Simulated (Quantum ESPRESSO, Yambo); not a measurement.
OsClF (1T monolayer (Janus)), treated twice.

The cell holds 3 atoms: 1 Os, 1 F and 1 Cl. Cell: a = 3.487 Å, b = 3.487 Å, c = 14.000 Å, α = 90.0°, β = 90.0°, γ = 120.0°. Vacuum lies along c.

```xyz
3
Lattice="3.4865 0.0000 0.0000 -1.7433 3.0194 0.0000 0.0000 0.0000 14.0000" Properties=species:S:1:pos:R:3
Os    0.0000    0.0000    6.9967
F     0.0000    2.0129    8.0610
Cl    1.7433    1.0065    5.9422
```

The structure was relaxed with PBE. The runs that relaxed it are not among those shown. Spin-orbit coupling is left out unless a run names it.

The first (Yambo, G0W0 on PBE, norm-conserving files, 9×9×1 mesh, 94 bands, screening to 108.8 eV, Godby-Needs plasmon pole) moved the gap on the mesh from 1.32 eV to 2.71 eV.

Question: What gap does the second give (Yambo, G0W0 on PBE with spin-orbit coupling, norm-conserving files, 9×9×1 mesh, 188 bands, screening to 108.8 eV, Godby-Needs plasmon pole)?

2.40 eV, that is −0.31 eV from the first. Spin-orbit coupling splits the edge states.

With d states at the gap, one-shot GW leans hard on its start.

Measured cost of this study's runs, whether or not they are used above (OsClF, 3 atoms, cutoff 72 Ry), all on 4 MPI ranks of Arm Neoverse V2, shared host:

| program | run | level | k-mesh | bands | wall time |
| --- | --- | --- | --- | --- | --- |
| Quantum ESPRESSO's pw.x | SCF | PBE | 12×12×1 | – | 16 s |
| Quantum ESPRESSO's pw.x | states at fixed density | PBE | 9×9×1 | 94 | 20 s |
| Quantum ESPRESSO's pw.x | SCF | PBE, spin-orbit | 12×12×1 | – | 73 s |
| Quantum ESPRESSO's pw.x | states at fixed density | PBE, spin-orbit | 9×9×1 | 188 | 2.1 min |

Each time is that of one step. Some steps read the files of earlier runs, which need not all be listed here.

[Paths, hosts, dates, memory and timing lines, banners, echoed tables and standing remarks are left out of the program output.]

[Logs are printed without paths, hosts, clocks, repeated set-up lines and the standing remarks that a program may print on its own settings, such as how far it seeks lower states.]

[Runs of the session that timed out or met a known fault of the program may be left out.]

[Hosts, paths, dates, database ids (printed as entryN), source tags and the programs' standing remarks are cut or masked in the printed files.]

[This study's Quantum ESPRESSO runs used version 7.5.]
